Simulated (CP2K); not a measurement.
# Core excitations of acetylcyclopropane, part 2 of 3

Where do the core excitations of acetylcyclopropane lie (C K edge), and which settings decide that?

CP2K 2026.2; core excitations of acetylcyclopropane by linear-response TDDFT with core-valence separation.

So far. Step 2 (Relaxing the start structure): The optimisation converged. Bond lengths (Å): C1–C2 1.515, C2–O3 1.231, C2–C4 1.492, C4–C5 1.529, C4–C6 1.528, C5–C6 1.491, C–H 1.088 to 1.101.

### Step 4. GW2X correction, C K edge

Level of this step: core excitations by linear-response TDDFT with core-valence separation, all-electron GAPW, PBEh(45%), GW2X correction of the core level (CP2K).

Changed: GW2X switched on. The orbitals of the earlier run with this functional and basis are copied in, so most of the SCF is skipped.

run.inp

```
&GLOBAL
  PROJECT mol
  RUN_TYPE ENERGY
  PRINT_LEVEL LOW
  PREFERRED_DIAG_LIBRARY SCALAPACK
&END GLOBAL
&FORCE_EVAL
  &DFT
    BASIS_SET_FILE_NAME EMSL_BASIS_SETS
    POTENTIAL_FILE_NAME POTENTIAL
    AUTO_BASIS RI_XAS MEDIUM
    CHARGE 0
    &MGRID
      CUTOFF 300
      REL_CUTOFF 50
      NGRIDS 5
    &END MGRID
    &QS
      METHOD GAPW
    &END QS
    &POISSON
      PERIODIC NONE
      PSOLVER WAVELET
    &END POISSON
    &SCF
      SCF_GUESS RESTART
      EPS_SCF 1.0E-07
      MAX_SCF 60
    &END SCF
    &XC
      &XC_FUNCTIONAL
        &HYB_GGA_XC_PBEH
          _BETA 0.45
        &END HYB_GGA_XC_PBEH
      &END XC_FUNCTIONAL
      &HF
        FRACTION 0.45
        &MEMORY
          MAX_MEMORY 4800
        &END MEMORY
      &END HF
    &END XC
    &XAS_TDP
      &DONOR_STATES
        DEFINE_EXCITED BY_INDEX
        ATOM_LIST 1 2 4 5
        STATE_TYPES 1s 1s 1s 1s
        N_SEARCH 6
        LOCALIZE
      &END DONOR_STATES
      TAMM_DANCOFF T
      N_EXCITED 30
      GRID C 150 200
      &KERNEL
        RI_REGION 3
        &XC_FUNCTIONAL
          &HYB_GGA_XC_PBEH
            _BETA 0.45
          &END HYB_GGA_XC_PBEH
        &END XC_FUNCTIONAL
        &EXACT_EXCHANGE
          FRACTION 0.45
        &END EXACT_EXCHANGE
      &END KERNEL
      &GW2X
      &END GW2X
    &END XAS_TDP
    &LOCALIZE
    &END LOCALIZE
  &END DFT
  &SUBSYS
    &CELL
      ABC 14 14 14
      PERIODIC NONE
    &END CELL
    &TOPOLOGY
      &CENTER_COORDINATES
      &END CENTER_COORDINATES
    &END TOPOLOGY
    &COORD
      C     2.170660    0.057291   -0.198691
      C     0.816966   -0.364734    0.334170
      O     0.707735   -1.193918    1.237619
      C    -0.376647    0.277236   -0.288601
      C    -1.579499    0.541708    0.616950
      C    -1.653003   -0.556202   -0.389214
      H     2.234726   -0.148542   -1.277797
      H     2.967223   -0.476996    0.329024
      H     2.304683    1.142575   -0.074977
      H    -0.187158    0.996444   -1.084428
      H    -1.442932    0.255867    1.658790
      H    -2.134666    1.460948    0.438792
      H    -1.567098   -1.577238   -0.020790
      H    -2.260988   -0.414437   -1.280846
    &END COORD
    &KIND C
      BASIS_SET aug-cc-pVDZ
      POTENTIAL ALL
    &END KIND
    &KIND O
      BASIS_SET aug-cc-pVDZ
      POTENTIAL ALL
    &END KIND
    &KIND H
      BASIS_SET aug-cc-pVDZ
      POTENTIAL ALL
    &END KIND
  &END SUBSYS
&END FORCE_EVAL
```

Launch:

```console
$ OMP_NUM_THREADS=2 cp2k.psmp -i run.inp -o run.out
```

Numbers of over 12 decimals in the logs are rounded to 6 here.

The program printed:

```text
 [... SCF ...]
 Total energy:                                              -270.288936
 [...]
  # Start of calculations for donor state of type 1s for atom   2 of kind C
    The following localized MO(s) have been associated with the donor state(s)
    based on the overlap with the components of a minimal STO basis:
                                             Spin   MO index     overlap(sum)
                                                1          2          0.99169
    The next best overlap for spin 1 is 0.00000 for MO with index    1
    Mulliken population analysis retricted to the associated MO(s) yields:
                                                  Spin  MO index     charge
                                                     1         2      0.992
    - GW2X correction for donor MO with spin  1 and MO index    2:
                             iteration                convergence (eV)
                                     1                       11.288101
                                     2                        1.357195
                                     3                        0.009328
      Final GW2X shift for this donor MO (eV):   6.446224
    Calculations done:
    First singlet XAS excitation energy (eV):                288.424542
    Ionization potentials for XPS (GW2X):                    294.920171
  # Start of calculations for donor state of type 1s for atom   4 of kind C
    The following localized MO(s) have been associated with the donor state(s)
    based on the overlap with the components of a minimal STO basis:
                                             Spin   MO index     overlap(sum)
                                                1          3          0.98820
    The next best overlap for spin 1 is 0.00000 for MO with index    1
    Mulliken population analysis retricted to the associated MO(s) yields:
                                                  Spin  MO index     charge
                                                     1         3      0.988
    - GW2X correction for donor MO with spin  1 and MO index    3:
                             iteration                convergence (eV)
                                     1                       11.830368
[...]
Final GW2X shift for this donor MO (eV):   5.611336
    Calculations done:
    First singlet XAS excitation energy (eV):                288.727153
    Ionization potentials for XPS (GW2X):                    292.016012
  # Computing the RI 3-center Exchange integrals for batch    2(/   2) of 2 atoms of kind: C
  # Start of calculations for donor state of type 1s for atom   1 of kind C
    The following localized MO(s) have been associated with the donor state(s)
    based on the overlap with the components of a minimal STO basis:
                                             Spin   MO index     overlap(sum)
                                                1          6          0.99010
    The next best overlap for spin 1 is 0.00000 for MO with index    1
    Mulliken population analysis retricted to the associated MO(s) yields:
                                                  Spin  MO index     charge
                                                     1         6      0.990
    - GW2X correction for donor MO with spin  1 and MO index    6:
                             iteration                convergence (eV)
[...]
Final GW2X shift for this donor MO (eV):   6.410268
    Calculations done:
    First singlet XAS excitation energy (eV):                289.351191
    Ionization potentials for XPS (GW2X):                    292.427901
  # Start of calculations for donor state of type 1s for atom   5 of kind C
    The following localized MO(s) have been associated with the donor state(s)
    based on the overlap with the components of a minimal STO basis:
                                             Spin   MO index     overlap(sum)
                                                1          4          0.99164
    The next best overlap for spin 1 is 0.00000 for MO with index    1
    Mulliken population analysis retricted to the associated MO(s) yields:
                                                  Spin  MO index     charge
                                                     1         4      0.991
    - GW2X correction for donor MO with spin  1 and MO index    4:
                             iteration                convergence (eV)
[...]
3                        0.014658
                                     4                        0.000001
      Final GW2X shift for this donor MO (eV):   5.874086
    Calculations done:
    First singlet XAS excitation energy (eV):                289.226779
    Ionization potentials for XPS (GW2X):                    292.137724
  !===========================================================================!
  !     End of TDDFPT driven X-rays absorption spectroscopy calculations      !
  !===========================================================================!
 ENERGY| Total FORCE_EVAL ( QS ) energy [hartree]           -268.850404
```

It took 48 s on 2 threads of Arm Neoverse V1, shared host; peak memory 2.7 GiB.

The closing ENERGY line (-268.850 Ha) differs from the SCF total energy (-270.289 Ha); it is printed after the GW2X step and isn't used here.

Against PBEh(45%) in aug-cc-pVDZ, the leading lines move by +6.41 eV (C1, to 291.02), +6.45 eV (C2, to 288.43), +5.62 eV (C4, to 291.50) and +5.88 eV (C5, to 289.23).

| atom | GW2X shift (eV) | core ionisation energy (eV) | leading line (eV) | term value (eV) |
| --- | --- | --- | --- | --- |
| C1 | 6.41 | 292.43 | 291.02 | 1.41 |
| C2 | 6.45 | 294.92 | 288.43 | 6.49 |
| C4 | 5.61 | 292.02 | 291.50 | 0.52 |
| C5 | 5.87 | 292.14 | 289.23 | 2.91 |

### Step 5. Another functional, C K edge

Changed: functional from PBEh(45%) to BHandHLYP.

run.inp

```
&GLOBAL
  PROJECT mol
  RUN_TYPE ENERGY
  PRINT_LEVEL LOW
  PREFERRED_DIAG_LIBRARY SCALAPACK
&END GLOBAL
&FORCE_EVAL
  &DFT
    BASIS_SET_FILE_NAME EMSL_BASIS_SETS
    POTENTIAL_FILE_NAME POTENTIAL
    AUTO_BASIS RI_XAS MEDIUM
    CHARGE 0
    &MGRID
      CUTOFF 300
      REL_CUTOFF 50
      NGRIDS 5
    &END MGRID
    &QS
      METHOD GAPW
    &END QS
    &POISSON
      PERIODIC NONE
      PSOLVER WAVELET
    &END POISSON
    &SCF
      SCF_GUESS ATOMIC
      EPS_SCF 1.0E-07
      MAX_SCF 60
    &END SCF
    &XC
      &XC_FUNCTIONAL
        &HYB_GGA_XC_BHANDHLYP
        &END HYB_GGA_XC_BHANDHLYP
      &END XC_FUNCTIONAL
      &HF
        FRACTION 0.5
        &MEMORY
          MAX_MEMORY 4800
        &END MEMORY
      &END HF
    &END XC
    &XAS_TDP
      &DONOR_STATES
        DEFINE_EXCITED BY_INDEX
        ATOM_LIST 1 2 4 5
        STATE_TYPES 1s 1s 1s 1s
        N_SEARCH 6
        LOCALIZE
      &END DONOR_STATES
      TAMM_DANCOFF T
      N_EXCITED 30
      GRID C 150 200
      &KERNEL
        RI_REGION 3
        &XC_FUNCTIONAL
          &HYB_GGA_XC_BHANDHLYP
          &END HYB_GGA_XC_BHANDHLYP
        &END XC_FUNCTIONAL
        &EXACT_EXCHANGE
          FRACTION 0.5
        &END EXACT_EXCHANGE
      &END KERNEL
    &END XAS_TDP
    &LOCALIZE
    &END LOCALIZE
  &END DFT
  &SUBSYS
    &CELL
      ABC 14 14 14
      PERIODIC NONE
    &END CELL
    &TOPOLOGY
      &CENTER_COORDINATES
      &END CENTER_COORDINATES
    &END TOPOLOGY
    &COORD
      C     2.170660    0.057291   -0.198691
      C     0.816966   -0.364734    0.334170
      O     0.707735   -1.193918    1.237619
      C    -0.376647    0.277236   -0.288601
      C    -1.579499    0.541708    0.616950
      C    -1.653003   -0.556202   -0.389214
      H     2.234726   -0.148542   -1.277797
      H     2.967223   -0.476996    0.329024
      H     2.304683    1.142575   -0.074977
      H    -0.187158    0.996444   -1.084428
      H    -1.442932    0.255867    1.658790
      H    -2.134666    1.460948    0.438792
      H    -1.567098   -1.577238   -0.020790
      H    -2.260988   -0.414437   -1.280846
    &END COORD
    &KIND C
      BASIS_SET aug-cc-pVDZ
      POTENTIAL ALL
    &END KIND
    &KIND O
      BASIS_SET aug-cc-pVDZ
      POTENTIAL ALL
    &END KIND
    &KIND H
      BASIS_SET aug-cc-pVDZ
      POTENTIAL ALL
    &END KIND
  &END SUBSYS
&END FORCE_EVAL
```

The program printed:

```text
 [... SCF ...]
 Total energy:                                              -270.408671
 [...]
  # Start of calculations for donor state of type 1s for atom   2 of kind C
    The following localized MO(s) have been associated with the donor state(s)
    based on the overlap with the components of a minimal STO basis:
                                             Spin   MO index     overlap(sum)
                                                1          2          0.99140
[...]
Mulliken population analysis retricted to the associated MO(s) yields:
                                                  Spin  MO index     charge
                                                     1         4      0.991
    Calculations done:
    First singlet XAS excitation energy (eV):                283.910560
  !===========================================================================!
  !     End of TDDFPT driven X-rays absorption spectroscopy calculations      !
  !===========================================================================!
 ENERGY| Total FORCE_EVAL ( QS ) energy [hartree]           -270.408671
```

Elapsed: 2 min, on 2 threads; peak memory 2.5 GiB; 3.6 min of CPU time.

Against PBEh(45%) in aug-cc-pVDZ, the leading lines move by +1.85 eV (C1, to 286.46), +1.97 eV (C2, to 283.95) and +2.08 eV (C4, to 287.96); the strength of C1's goes from 0.0223 to 0.0211. For C5 the rule picks another line of the list in the two runs, so no shift is given.

### Step 6. Another basis, C K edge

Changed: basis from aug-cc-pVDZ to pc-2.

run.inp

```
&GLOBAL
  PROJECT mol
  RUN_TYPE ENERGY
  PRINT_LEVEL LOW
  PREFERRED_DIAG_LIBRARY SCALAPACK
&END GLOBAL
&FORCE_EVAL
  &DFT
    BASIS_SET_FILE_NAME EMSL_BASIS_SETS
    POTENTIAL_FILE_NAME POTENTIAL
    AUTO_BASIS RI_XAS MEDIUM
    CHARGE 0
    &MGRID
      CUTOFF 300
      REL_CUTOFF 50
      NGRIDS 5
    &END MGRID
    &QS
      METHOD GAPW
    &END QS
    &POISSON
      PERIODIC NONE
      PSOLVER WAVELET
    &END POISSON
    &SCF
      SCF_GUESS ATOMIC
      EPS_SCF 1.0E-07
      MAX_SCF 60
    &END SCF
    &XC
      &XC_FUNCTIONAL
        &HYB_GGA_XC_PBEH
          _BETA 0.45
        &END HYB_GGA_XC_PBEH
      &END XC_FUNCTIONAL
      &HF
        FRACTION 0.45
        &MEMORY
          MAX_MEMORY 4800
        &END MEMORY
      &END HF
    &END XC
    &XAS_TDP
      &DONOR_STATES
        DEFINE_EXCITED BY_INDEX
        ATOM_LIST 1 2 4 5
        STATE_TYPES 1s 1s 1s 1s
        N_SEARCH 6
        LOCALIZE
      &END DONOR_STATES
      TAMM_DANCOFF T
      N_EXCITED 30
      GRID C 150 200
      &KERNEL
        RI_REGION 3
        &XC_FUNCTIONAL
          &HYB_GGA_XC_PBEH
            _BETA 0.45
          &END HYB_GGA_XC_PBEH
        &END XC_FUNCTIONAL
        &EXACT_EXCHANGE
          FRACTION 0.45
        &END EXACT_EXCHANGE
      &END KERNEL
    &END XAS_TDP
    &LOCALIZE
    &END LOCALIZE
  &END DFT
  &SUBSYS
    &CELL
      ABC 14 14 14
      PERIODIC NONE
    &END CELL
    &TOPOLOGY
      &CENTER_COORDINATES
      &END CENTER_COORDINATES
    &END TOPOLOGY
    &COORD
      C     2.170660    0.057291   -0.198691
      C     0.816966   -0.364734    0.334170
      O     0.707735   -1.193918    1.237619
      C    -0.376647    0.277236   -0.288601
      C    -1.579499    0.541708    0.616950
      C    -1.653003   -0.556202   -0.389214
      H     2.234726   -0.148542   -1.277797
      H     2.967223   -0.476996    0.329024
      H     2.304683    1.142575   -0.074977
      H    -0.187158    0.996444   -1.084428
      H    -1.442932    0.255867    1.658790
      H    -2.134666    1.460948    0.438792
      H    -1.567098   -1.577238   -0.020790
      H    -2.260988   -0.414437   -1.280846
    &END COORD
    &KIND C
      BASIS_SET pc-2
      POTENTIAL ALL
    &END KIND
    &KIND O
      BASIS_SET pc-2
      POTENTIAL ALL
    &END KIND
    &KIND H
      BASIS_SET pc-2
      POTENTIAL ALL
    &END KIND
  &END SUBSYS
&END FORCE_EVAL
```

The program printed:

```text
 [... SCF ...]
 Total energy:                                              -270.355374
 [...]
  # Start of calculations for donor state of type 1s for atom   2 of kind C
    The following localized MO(s) have been associated with the donor state(s)
    based on the overlap with the components of a minimal STO basis:
                                             Spin   MO index     overlap(sum)
                                                1          2          0.99871
[...]
Mulliken population analysis retricted to the associated MO(s) yields:
                                                  Spin  MO index     charge
                                                     1         4      0.999
    Calculations done:
    First singlet XAS excitation energy (eV):                283.098277
  !===========================================================================!
  !     End of TDDFPT driven X-rays absorption spectroscopy calculations      !
  !===========================================================================!
 ENERGY| Total FORCE_EVAL ( QS ) energy [hartree]           -270.355374
```

The job ended after 3 min (2 threads; peak memory 4.4 GiB).

Against PBEh(45%) in aug-cc-pVDZ, the leading lines move by +0.03 eV (C1, to 284.64), -0.30 eV (C2, to 281.68) and -0.25 eV (C5, to 283.10); the strength of C1's goes from 0.0223 to 0.0350. For C4 the rule picks another line of the list in the two runs, so no shift is given. The next line of C1 over the strength cut lies 0.26 eV higher, against 0.20.

| atom | energy (eV) | states | strength, one atom |
| --- | --- | --- | --- |
| C1 (bonded to C and 3 H) | 283.87 | 1 | 0.0108 |
|  | 284.64 | 1 | 0.0350 |
|  | 284.90 | 1 | 0.0315 |
|  | 285.50 | 1 | 0.0036 |
| C2 (bonded to 2 C and O) | 281.68 | 1 | 0.0749 |
|  | 287.80 | 1 | 0.0024 |
|  | 288.89 | 1 | 0.0049 |
|  | 289.00 | 1 | 0.0205 |
| C4 (bonded to 3 C and H) | 284.26 | 1 | 0.0179 |
|  | 285.63 | 1 | 0.0034 |
|  | 285.66 | 1 | 0.0419 |
|  | 285.87 | 1 | 0.0072 |
| C5 (bonded to 2 C and 2 H), 2 alike | 283.10 | 1 | 0.0263 |
|  | 284.31 | 1 | 0.0148 |
|  | 285.04 | 1 | 0.0136 |
|  | 285.47 | 1 | 0.0087 |

(Part 2 of 3 ends here.)

[Banner, clock and machine lines of the logs are left out without a mark of their own.]

[Logs are printed without paths, hosts, clocks, repeated set-up lines and the standing remarks that a program may print on its own settings, such as how far it seeks lower states.]

[Hosts, paths, dates, database ids (printed as entryN), source tags and the programs' standing remarks are cut or masked in the printed files.]
